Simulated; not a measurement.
# Amorphous Si2O: valence band and core levels

Wanted: XPS lines and valence band of amorphous Si2O, from a random start taken through short hot and cool dynamics.

Calculated with an electronic-structure code; DFT, PBEsol, plane-wave PAW, default files, scalar-relativistic.

**1. Set-up**

The cell holds 30 atoms: 20 Si and 10 O. Cell: a = 8.167 Å, b = 8.167 Å, c = 8.167 Å, α = 90.0°, β = 90.0°, γ = 90.0°. How the cell was made: glass; density 2.2 g/cm³; hottest run set to 3200 K; random start, relaxed, three short dynamics runs, relaxed.

**2. Relaxation**

Random starting positions are first pushed apart, with loose settings.

The input, input.yaml:

```yaml
crystal:
  lattice:
    - [8.1669974226, 0.0, 0.0]
    - [0.0, 8.1669974226, 0.0]
    - [0.0, 0.0, 8.1669974226]
  atoms:
    - { symbol: Si, position: [0.9430561056, 0.5113275528, 0.9762437057] }
    - { symbol: Si, position: [0.0808360239, 0.607355832, 0.3764865844] }
    - { symbol: Si, position: [0.801901207, 0.1745278161, 0.8716352742] }
    - { symbol: Si, position: [0.5439414008, 0.9022150797, 0.4771535238] }
    - { symbol: Si, position: [0.4304962777, 0.7889467175, 0.9841529999] }
    - { symbol: Si, position: [0.1776925858, 0.6088516168, 0.7048647456] }
    - { symbol: Si, position: [0.4978675988, 0.493619834, 0.5002261893] }
    - { symbol: Si, position: [0.9585822861, 0.3499373998, 0.2237711468] }
    - { symbol: Si, position: [0.1707298194, 0.2213516599, 0.9625074113] }
    - { symbol: Si, position: [0.0419680372, 0.9150572012, 0.5371708512] }
    - { symbol: Si, position: [0.7877274985, 0.6217780654, 0.2375048176] }
    - { symbol: Si, position: [0.6171147571, 0.0633796207, 0.225141601] }
    - { symbol: Si, position: [0.1129725553, 0.8969057816, 0.9697327317] }
    - { symbol: Si, position: [0.8331636567, 0.3537918636, 0.633914728] }
    - { symbol: Si, position: [0.7857538492, 0.9700710402, 0.6597066845] }
    - { symbol: Si, position: [0.2463094556, 0.9265030624, 0.3314017689] }
    - { symbol: Si, position: [0.5062684626, 0.5172032243, 0.0867779257] }
    - { symbol: Si, position: [0.4622649188, 0.214759626, 0.7208838079] }
    - { symbol: Si, position: [0.6384341097, 0.6865395696, 0.7042036762] }
    - { symbol: Si, position: [0.7484224066, 0.8243667324, 0.9426460282] }
    - { symbol: O, position: [0.3741681347, 0.6780379319, 0.3434541635] }
    - { symbol: O, position: [0.6464457188, 0.3548531501, 0.8081200401] }
    - { symbol: O, position: [0.3623708588, 0.3392927773, 0.3435721424] }
    - { symbol: O, position: [0.2619984987, 0.5909555308, 0.5302835128] }
    - { symbol: O, position: [0.0842516344, 0.5191340233, 0.2079205127] }
    - { symbol: O, position: [0.2096611339, 0.0152209336, 0.0956399468] }
    - { symbol: O, position: [0.827091881, 0.0370481005, 0.4689729235] }
    - { symbol: O, position: [0.1019211513, 0.0607408977, 0.2637917257] }
    - { symbol: O, position: [0.0223040514, 0.7528849257, 0.8544561314] }
    - { symbol: O, position: [0.7673539551, 0.2682512698, 0.4194953394] }
kpoints:
  mp_grid: { grid: [1, 1, 1] }
scf:
  occupations: { method: fermi_dirac, width: 0.1 }
  n_extra_bands: 21
hamiltonian:
  xc: pbesol
  pseudopotentials: { kind: paw }
output:
  forces: true
basis:
  ecutwfc: 320
relax:
  f_tol: 0.2
  max_steps: 25
```

Command:

```bash
dft run input.yaml --threads 3 --pin off --max-ram 8192MiB --backend cpu --events-out ev --progress --plain --runs-dir out
```

Numbers of over 12 decimals in the logs are rounded to 6 here.

Log:

```text
Warning: basis.ecutwfc = 320 eV is below the records' recommended 420 eV, and the density's cutoff is lower with it unless basis.ecutrho_ratio is high enough to keep the records' density cutoff: compare with a run at a higher cutoff
scf.n_extra_bands = 21 over 70 filled bands (N_el = 140.0): the run solves 91 bands
Engine: dft, x86_64-unknown-linux-gnu
Pseudopotentials: kind: paw
Pseudopotential: Si, paw, valence charge 4, recommended cutoff 420 eV (normal), Si.paw
Pseudopotential: O, paw, valence charge 6, recommended cutoff 420 eV (normal), O.paw
Functional definition: PBEsol
  exchange = pbesol_x
  correlation = pbesol_c
Crystal: 30 atoms, lattice volume = 544.737 Å³
Basis set: ecut = 320 eV, 7075 PW (Γ), exchange–correlation on 96×96×96 points (8 copies of the dense FFT grid, shifted against one another)
Bands: 91, of which v1, the nominal top of the filled ones, is band 70 counted from 1 (69 counted from 0)
Symmetry: 1 space group operations
Space group: P1 (ITA 1), of the structure as read, at distance tolerance 8.2e-5 Å
k-points: 1
Non-local potential: Si, projectors of the file, l = 0: 2, l = 1: 2, l = 2: 2
Non-local potential: O, projectors of the file, l = 0: 2, l = 1: 2, l = 2: 1
PAW form: soft (Blöchl's): semilocal exchange-correlation on the pseudo side does not see the compensation charge
PAW frozen core: Si, regenerated for the run's functional, and the local potential with it (the file was generated under x = pbe(κ = 0.804, μ = 0.219515), c = pbe(β = 0.066725))
PAW frozen core: O, regenerated for the run's functional, and the local potential with it (the file was generated under x = pbe(κ = 0.804, μ = 0.219515), c = pbe(β = 0.066725))
PAW one-centre angular grid: Si, 110 points (default); XC on 64 Gauss nodes
PAW one-centre angular grid: O, 110 points (default); XC on 64 Gauss nodes
Initial density: superposition of atomic densities (neutral atoms: chi_scale 0, normalization atom), corrected by the library's trained network
Initial wavefunctions: pseudopotential atomic-orbital guess
Functional: x = pbesol(κ = 0.804, μ = 0.123457), c = pbesol(β = 0.046)
SCF iter   1: F=—  HF=-18000.955226 eV  |F-HF|=—  |Δ(HF+E_count)|=         —  Δρ=1.79e-2  dr2=1.48e0  ethr=1.77e-3  ⟨swp⟩=7.0  Hψ=415  notcnv=0
preconditioner: auto → Kerker (q_TF=auto, 2.175 Å⁻¹)  [metal: Δε(μ)=0.258 eV  Ē_g=6.870 eV  σ=0.100 eV  W_gap=0.44  n_scr=80 (ndim 8)  ℏωp=17.9 eV  f_vac=0.006  D(μ)=16.12/eV (n_scr^D=122)]
SCF iter   2: F=—  HF=-18000.705383 eV  |F-HF|=—  |Δ(HF+E_count)|=   2.50e-1  Δρ=7.16e-3  dr2=3.15e-1  ethr=1.06e-3  ⟨swp⟩=2.0  Hψ=119  notcnv=0
SCF iter   3: F=—  HF=-18000.647581 eV  |F-HF|=—  |Δ(HF+E_count)|=   5.78e-2  Δρ=1.38e-3  dr2=2.20e-2  ethr=2.25e-4  ⟨swp⟩=3.0  Hψ=169  notcnv=0
[...]
relax step   5: F+E_penalty+E_count = -18020.49068591 eV  Δ(F+E_penalty+E_count) = -3.590e0 eV  max|allowed force component| = 1.815e0 eV/Å  Δτ_max = 0.1953 Å  (8 SCF iters, dr2 threshold 1.00e-4 eV, accepted)
relax step  10: F+E_penalty+E_count = -18028.41841656 eV  Δ(F+E_penalty+E_count) = -9.134e-1 eV  max|allowed force component| = 8.789e-1 eV/Å  Δτ_max = 0.1952 Å  (6 SCF iters, dr2 threshold 1.00e-4 eV, accepted)
relax step  15: F+E_penalty+E_count = -18032.03931470 eV  Δ(F+E_penalty+E_count) = -6.760e-1 eV  max|allowed force component| = 5.040e-1 eV/Å  Δτ_max = 0.1953 Å  (7 SCF iters, dr2 threshold 1.00e-4 eV, accepted)
relax step  20: F+E_penalty+E_count = -18033.96876158 eV  Δ(F+E_penalty+E_count) = -2.546e-1 eV  max|allowed force component| = 4.979e-1 eV/Å  Δτ_max = 0.1908 Å  (6 SCF iters, dr2 threshold 9.67e-5 eV, accepted)
relax step  25: F+E_penalty+E_count = -18035.92396065 eV  Δ(F+E_penalty+E_count) = -5.162e-1 eV  max|allowed force component| = 5.794e-1 eV/Å  Δτ_max = 0.2000 Å  (11 SCF iters, accepted)
Step failed. What follows is not a result of the run: it is the report of the last solve that finished, which converged after 11 SCF iterations.
Free energy (F): -18035.923961 eV
Harris-Foulkes:  -18035.923961 eV  (|F-HF|=1.00e-9)
Internal energy: -18035.863123 eV  (E = F + TS)
E sigma→0 (E₀):  -18035.893542 eV
Entropy (-TS):   -0.060838 eV (-2.028 meV/atom)
Fermi energy:    5.074909 eV
--- Per-component energies (eV) ---
  E_band       = -371.435708
  E_kinetic    = 2599.467279
  E_local      = -7522.263946  (includes V_loc(G=0)·N_el)
  E_nonlocal   = 974.690079
  E_hartree    = 2927.575503
  E_xc         = -1826.959511
  E_vxc        = -1877.407899  (∫ρ·V_xc dr)
  E_paw        = -11495.818977  (= ΣΔE_a)
  E_vpaw       = -401.134587  (= ΣTr[D̂ρ^β])
  E_aug_tail   = 0.064382  (compensation charges beyond the density's cutoff)
  E_ewald      = -3693.602025
  E_core_change = 0.984092  (= ΣΔE_core)
  E_smearing   = -0.060838  (= −TS)
  E_closure    = 0.000000  (closes the sum)
  Σ components = -18035.923961   (vs F -18035.923961, Δ=0.00e0)
--- Forces (eV/Å), atoms counted from 1 ---
  atom   1  Si     0.01865271     0.00111931     0.02344914
  atom   2  Si     0.36407447    -0.16550880     0.41388784
  atom   3  Si    -0.10785121    -0.12761995     0.05735073
  atom   4  Si    -0.05664998     0.13498264    -0.06342113
  atom   5  Si     0.20826297    -0.16362534    -0.07610390
  atom   6  Si    -0.25067524    -0.17286042    -0.02180987
  atom   7  Si     0.39216255    -0.03373078    -0.01303814
  atom   8  Si    -0.03794477    -0.01910547     0.07694229
[...]
atom  27  O     -0.30043181     0.02244076    -0.05238865
  atom  28  O     -0.06413959     0.42071566     0.16295877
  atom  29  O     -0.03768517     0.36472607     0.07007869
  atom  30  O      0.25976959     0.01877657    -0.07395543
  max |Σ_I F_I| component: 1.27e-4 eV/Å
End of that report.
Error: geometry relaxation did not converge after 25 steps: max|allowed force component| = 5.79e-1 eV/Å (threshold 2.0e-1). Raise `relax.max_steps` over both its present limit and 25, loosen `relax.f_tol`, or start from a geometry closer to equilibrium. Where this run's directory can be resumed (`checkpoint.write`), a resume goes on for up to `relax.max_steps` more
```

Wall time 27 s (3 threads of Intel Xeon at 2.80GHz (Skylake/Cascade Lake), shared host); peak memory 0.43 GiB.

The run stopped before the relaxation met all its tests.

The program's message: “Error: geometry relaxation did not converge after 25 steps: max|allowed force component| = 5.79e-1 eV/Å (threshold 2.0e-1). Raise `relax.max_steps` over both its present limit and 25, loosen `relax.f_ …”

(Part 1 of 7 ends here.)

[Logs are printed without paths, hosts, clocks, repeated set-up lines and the standing remarks that a program may print on its own settings, such as how far it seeks lower states.]

[Hosts, paths, dates, database ids (printed as entryN), source tags and the programs' standing remarks are cut or masked in the printed files.]

[Maps of the electrostatic potential energy from the program leave out the sawtooth potential of an applied field or a dipole correction, so their vacuum need not be flat; work functions include it.]
